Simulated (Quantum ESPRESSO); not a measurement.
# Band extrema and thermoelectric coefficients of SiC (2H polytype, cell built by hand), part 5 of 6

How do electrons and holes move in SiC (2H polytype, cell built by hand)? Find the band edges, their curvature and the transport coefficients against doping.

Quantum ESPRESSO 7.5; DFT PBEsol, scalar-relativistic, plane waves, GBRV ultrasoft pseudopotentials.

So far, gap on the ground-state mesh (eV): step 2 (a first look on a coarse mesh) 2.11; step 3 (relaxing the structure) 2.12. The relaxed cell has a = 3.076, c = 5.047 Å (conventional setting).

### Step 7. Search between mesh points

An extremum need not lie on a mesh point. Small steps around each candidate give slope and curvature, and a Newton step moves towards the true extremum.

Input file bands.in:

```
 &control
  verbosity = 'high'
    calculation='bands',
    prefix='x',
    outdir='./tmp',
    pseudo_dir='./pseudo',
 /
 &system
  nbnd = 18
    ibrav=0,
    nat=4,
    ntyp=2,
    ecutwfc=45.0,
    ecutrho=270.0,
    occupations='fixed',
 /
 &electrons
  diago_full_acc = .true.
  diago_thr_init = 1.0d-9
    conv_thr=1.0d-12,
    mixing_beta=0.7,
    electron_maxstep=100,
 /
ATOMIC_SPECIES
 Si     28.0850  Si.upf
 C      12.0110  C.upf
CELL_PARAMETERS angstrom
     3.075688332    0.000000000    0.000000000
    -1.537844166    2.663624230    0.000000000
     0.000000000    0.000000000    5.047135235
ATOMIC_POSITIONS crystal
 Si     0.333333333   0.666666667  -0.000409093
 Si     0.666666667   0.333333333   0.499590907
 C      0.333333333   0.666666667   0.375409093
 C      0.666666667   0.333333333   0.875409093
K_POINTS crystal
 19
   0.000000000 -0.500000000  0.375000000 1
   0.032075015 -0.516037507  0.375000000 1
   0.000000000 -0.472222222  0.375000000 1
   0.000000000 -0.500000000  0.427634377 1
   0.022680461 -0.491698375  0.375000000 1
   0.022680461 -0.530982085  0.375000000 1
   0.022680461 -0.511340230  0.412218125 1
   0.022680461 -0.511340230  0.337781875 1
   0.000000000 -0.480358145  0.412218125 1
   0.000000000 -0.480358145  0.337781875 1
  -0.032075015 -0.483962492  0.375000000 1
   0.000000000 -0.527777778  0.375000000 1
   0.000000000 -0.500000000  0.322365623 1
  -0.022680461 -0.508301625  0.375000000 1
  -0.022680461 -0.469017915  0.375000000 1
  -0.022680461 -0.488659770  0.337781875 1
  -0.022680461 -0.488659770  0.412218125 1
   0.000000000 -0.519641855  0.337781875 1
   0.000000000 -0.519641855  0.412218125 1
```

Run with:

```console
$ OMP_NUM_THREADS=1 mpirun -n 4 pw.x -nk 4 -in bands.in > bands.out
```

Output:

```text
[banner, memory and clock lines left out]
Program PWSCF v.7.5

     Atomic positions and unit cell read from directory:
     ./tmp/x.save/

     Message from routine setup:
     using ibrav=0 with symmetry is DISCOURAGED, use correct ibrav instead

     G-vector sticks info

     bravais-lattice index     =            0
     lattice parameter (alat)  =       5.8122  a.u.
     unit-cell volume          =     279.0338 (a.u.)^3
     number of atoms/cell      =            4
     number of atomic types    =            2
     number of electrons       =        16.00
     number of Kohn-Sham states=           18
     kinetic-energy cutoff     =      45.0000  Ry
     charge density cutoff     =     270.0000  Ry
     Exchange-correlation= SLA  PW   PSX  PSC
                           (   1   4  10   8   0   0   0)

     celldm(1)=   5.812209  celldm(2)=   0.000000  celldm(3)=   0.000000
     celldm(4)=   0.000000  celldm(5)=   0.000000  celldm(6)=   0.000000

     crystal axes: (cart. coord. in units of alat)
               a(1) = (   1.000000   0.000000   0.000000 )
               a(2) = (  -0.500000   0.866025   0.000000 )
               a(3) = (   0.000000   0.000000   1.640977 )

     reciprocal axes: (cart. coord. in units 2 pi/alat)
               b(1) = (  1.000000  0.577350 -0.000000 )
               b(2) = (  0.000000  1.154701  0.000000 )
               b(3) = (  0.000000 -0.000000  0.609393 )

     PseudoPot. # 1 for Si read from file:
     ./pseudo/Si.upf
     Pseudo is Ultrasoft + core correction, Zval =  4.0
     Using radial grid of  899 points,  6 beta functions with:
                l(1) =   0
                l(2) =   0
                l(3) =   1
                l(4) =   1
                l(5) =   2
                l(6) =   2
     Q(r) pseudized with  8 coefficients,  rinner =    0.900   0.900   0.900
                                                       0.900   0.900

     PseudoPot. # 2 for C  read from file:
     ./pseudo/C.upf
     Pseudo is Ultrasoft + core correction, Zval =  4.0
     Using radial grid of  721 points,  4 beta functions with:
                l(1) =   0
                l(2) =   0
                l(3) =   1
                l(4) =   1
     Q(r) pseudized with  8 coefficients,  rinner =    1.100   1.100   1.100

     atomic species   valence    mass     pseudopotential
     Si                4.00    28.08500     Si( 1.00)
     C                 4.00    12.01100     C ( 1.00)

     12 Sym. Ops. (no inversion) found ( 6 have fractional translation)

   Cartesian axes

     site n.     atom                  positions (alat units)
         1        Si     tau(   1) = (  -0.0000000   0.5773503  -0.0006713  )
         2        Si     tau(   2) = (   0.5000000   0.2886751   0.8198174  )
         3        C      tau(   3) = (  -0.0000000   0.5773503   0.6160379  )
         4        C      tau(   4) = (   0.5000000   0.2886751   1.4365266  )

   Crystallographic axes

     site n.     atom                  positions (cryst. coord.)
         1        Si     tau(   1) = (  0.3333333  0.6666667 -0.0004091  )
         2        Si     tau(   2) = (  0.6666667  0.3333333  0.4995909  )
         3        C      tau(   3) = (  0.3333333  0.6666667  0.3754091  )
         4        C      tau(   4) = (  0.6666667  0.3333333  0.8754091  )

     number of k points=    19
                       cart. coord. in units 2pi/alat
        k(    1) = (   0.0000000  -0.5773503   0.2285223), wk =   0.1052632
        k(    2) = (   0.0320750  -0.5773503   0.2285223), wk =   0.1052632
        k(    3) = (   0.0000000  -0.5452753   0.2285223), wk =   0.1052632
        k(    4) = (   0.0000000  -0.5773503   0.2605973), wk =   0.1052632
        k(    5) = (   0.0226805  -0.5546698   0.2285223), wk =   0.1052632
        k(    6) = (   0.0226805  -0.6000307   0.2285223), wk =   0.1052632
        [...]

                       cryst. coord.
        k(    1) = (   0.0000000  -0.5000000   0.3750000), wk =   0.1052632
        k(    2) = (   0.0320750  -0.5160375   0.3750000), wk =   0.1052632
        k(    3) = (   0.0000000  -0.4722222   0.3750000), wk =   0.1052632
        k(    4) = (   0.0000000  -0.5000000   0.4276344), wk =   0.1052632
        k(    5) = (   0.0226805  -0.4916984   0.3750000), wk =   0.1052632
        k(    6) = (   0.0226805  -0.5309821   0.3750000), wk =   0.1052632
        [...]

     Dense  grid:    20857 G-vectors     FFT dimensions: (  32,  32,  50)

     Smooth grid:    11417 G-vectors     FFT dimensions: (  25,  25,  48)

     Dynamical RAM for                 wfc:       0.39 MB

     Dynamical RAM for     wfc (w. buffer):       0.39 MB

     Dynamical RAM for           str. fact:       0.64 MB

     Dynamical RAM for           local pot:       0.00 MB

     Dynamical RAM for          nlocal pot:       1.13 MB

     Dynamical RAM for                qrad:       2.64 MB

     Dynamical RAM for          rho,v,vnew:       2.13 MB

     Dynamical RAM for           G-vectors:       1.28 MB

     Dynamical RAM for          h,s,v(r/c):       0.06 MB

     Dynamical RAM for          <psi|beta>:       0.01 MB

     Dynamical RAM for                 psi:       0.78 MB

     Dynamical RAM for                hpsi:       0.78 MB

     Dynamical RAM for                spsi:       0.78 MB

     Dynamical RAM for      wfcinit/wfcrot:       0.79 MB

     Dynamical RAM for           addusdens:      15.20 MB

     The potential is recalculated from file :
     ./tmp/x.save/charge-density

     Starting wfcs are   16 randomized atomic wfcs +    2 random wfcs

     Band Structure Calculation
     Davidson diagonalization with overlap

     Computing kpt #:     1  of     5 on this pool

     Computing kpt #:     2  of     5 on this pool

     Computing kpt #:     3  of     5 on this pool

     Computing kpt #:     4  of     5 on this pool

     Computing kpt #:     5  of     5 on this pool

     ethr =  1.00E-09,  avg # of iterations = 27.2

     End of band structure calculation

          k = 0.0000-0.5774 0.2285 (  1426 PWs)   bands (ev):

    -2.1466  -1.4744   1.0195   1.7163   6.3795   6.7267   7.5119   7.5438
    12.4511  12.8281  15.1644  15.2837  18.6133  20.2698  21.1513  21.7991
    24.1953  25.2291

          k = 0.0321-0.5774 0.2285 (  1422 PWs)   bands (ev):

    -2.1358  -1.4667   1.0314   1.7252   6.3034   6.7289   7.3385   7.6391
    12.5024  12.9266  15.1776  15.3414  18.4486  20.4277  20.9562  21.9438
    24.1517  25.1577

          k = 0.0000-0.5453 0.2285 (  1427 PWs)   bands (ev):

    -2.2215  -1.5013   1.0704   1.8054   6.3435   6.7370   7.5214   7.5574
    12.4532  12.8662  15.0740  15.4252  18.6176  20.2724  21.1409  21.7820
    24.1257  25.1713

          k = 0.0000-0.5774 0.2606 (  1426 PWs)   bands (ev):

    -2.0045  -1.6015   1.0756   1.4932   6.7672   6.8724   7.3328   7.4891
    12.5249  12.8673  14.8203  14.9769  19.1208  20.6115  20.6919  21.6224
    24.3991  24.9921

     [... levels at further points cut ...]
          k = 0.0000-0.6000 0.2512 (  1431 PWs)   bands (ev):

    -2.0834  -1.5812   1.0833   1.5996   6.6419   6.8333   7.3899   7.5207
    12.4958  12.8821  14.8726  15.1167  18.9706  20.5700  20.7676  21.6783
    24.3052  25.0317

     XML data file, pseudopotentials, collected wavefunctions
```

Elapsed: 4.6 s, on 4 MPI ranks of Intel Xeon at 2.70GHz, shared host; peak memory 0.08 GiB.

### Step 8. Search between mesh points

Input file bands.in:

```
 &control
  verbosity = 'high'
    calculation='bands',
    prefix='x',
    outdir='./tmp',
    pseudo_dir='./pseudo',
 /
 &system
  nbnd = 18
    ibrav=0,
    nat=4,
    ntyp=2,
    ecutwfc=45.0,
    ecutrho=270.0,
    occupations='fixed',
 /
 &electrons
  diago_full_acc = .true.
  diago_thr_init = 1.0d-9
    conv_thr=1.0d-12,
    mixing_beta=0.7,
    electron_maxstep=100,
 /
ATOMIC_SPECIES
 Si     28.0850  Si.upf
 C      12.0110  C.upf
CELL_PARAMETERS angstrom
     3.075688332    0.000000000    0.000000000
    -1.537844166    2.663624230    0.000000000
     0.000000000    0.000000000    5.047135235
ATOMIC_POSITIONS crystal
 Si     0.333333333   0.666666667  -0.000409093
 Si     0.666666667   0.333333333   0.499590907
 C      0.333333333   0.666666667   0.375409093
 C      0.666666667   0.333333333   0.875409093
K_POINTS crystal
 19
   0.000000000 -0.500000000  0.366326577 1
   0.010691672 -0.505345836  0.366326577 1
   0.000000000 -0.490740741  0.366326577 1
   0.000000000 -0.500000000  0.383871370 1
   0.007560154 -0.497232792  0.366326577 1
   0.007560154 -0.510327362  0.366326577 1
   0.007560154 -0.503780077  0.378732619 1
   0.007560154 -0.503780077  0.353920536 1
   0.000000000 -0.493452715  0.378732619 1
   0.000000000 -0.493452715  0.353920536 1
  -0.010691672 -0.494654164  0.366326577 1
   0.000000000 -0.509259259  0.366326577 1
   0.000000000 -0.500000000  0.348781785 1
  -0.007560154 -0.502767208  0.366326577 1
  -0.007560154 -0.489672638  0.366326577 1
  -0.007560154 -0.496219923  0.353920536 1
  -0.007560154 -0.496219923  0.378732619 1
   0.000000000 -0.506547285  0.353920536 1
   0.000000000 -0.506547285  0.378732619 1
```

Output:

```text
[banner, memory and clock lines left out]
Program PWSCF v.7.5

     Atomic positions and unit cell read from directory:
     ./tmp/x.save/

     Message from routine setup:
     using ibrav=0 with symmetry is DISCOURAGED, use correct ibrav instead

     G-vector sticks info

     bravais-lattice index     =            0
     lattice parameter (alat)  =       5.8122  a.u.
     unit-cell volume          =     279.0338 (a.u.)^3
     number of atoms/cell      =            4
     number of atomic types    =            2
     number of electrons       =        16.00
[...]
-2.1678  -1.4547   1.0175   1.7567   6.3053   6.7030   7.4907   7.5820
[...]
24.1551  25.2582

          k = 0.0000-0.5667 0.2232 (  1428 PWs)   bands (ev):

[...]
24.1522  25.2601

          k = 0.0000-0.5774 0.2339 (  1426 PWs)   bands (ev):

[...]
24.2308  25.1900

     [... levels at further points cut ...]
          k = 0.0000-0.5849 0.2308 (  1428 PWs)   bands (ev):

    -2.1412  -1.4841   1.0243   1.7046   6.4061   6.7372   7.4997   7.5450
    12.4528  12.8360  15.1244  15.2722  18.6485  20.3001  21.1131  21.7892
    24.2064  25.2095

     XML data file, pseudopotentials, collected wavefunctions
```

Wall time 3 s (4 MPI ranks); peak memory 0.08 GiB.

(Continued in part 6 of 6.)

[Launcher and loader lines and one remark on files are left out of these logs.]

[Logs are printed without paths, hosts, clocks, repeated set-up lines and the standing remarks that a program may print on its own settings, such as how far it seeks lower states.]

[Hosts, paths, dates, database ids (printed as entryN), source tags and the programs' standing remarks are cut or masked in the printed files.]
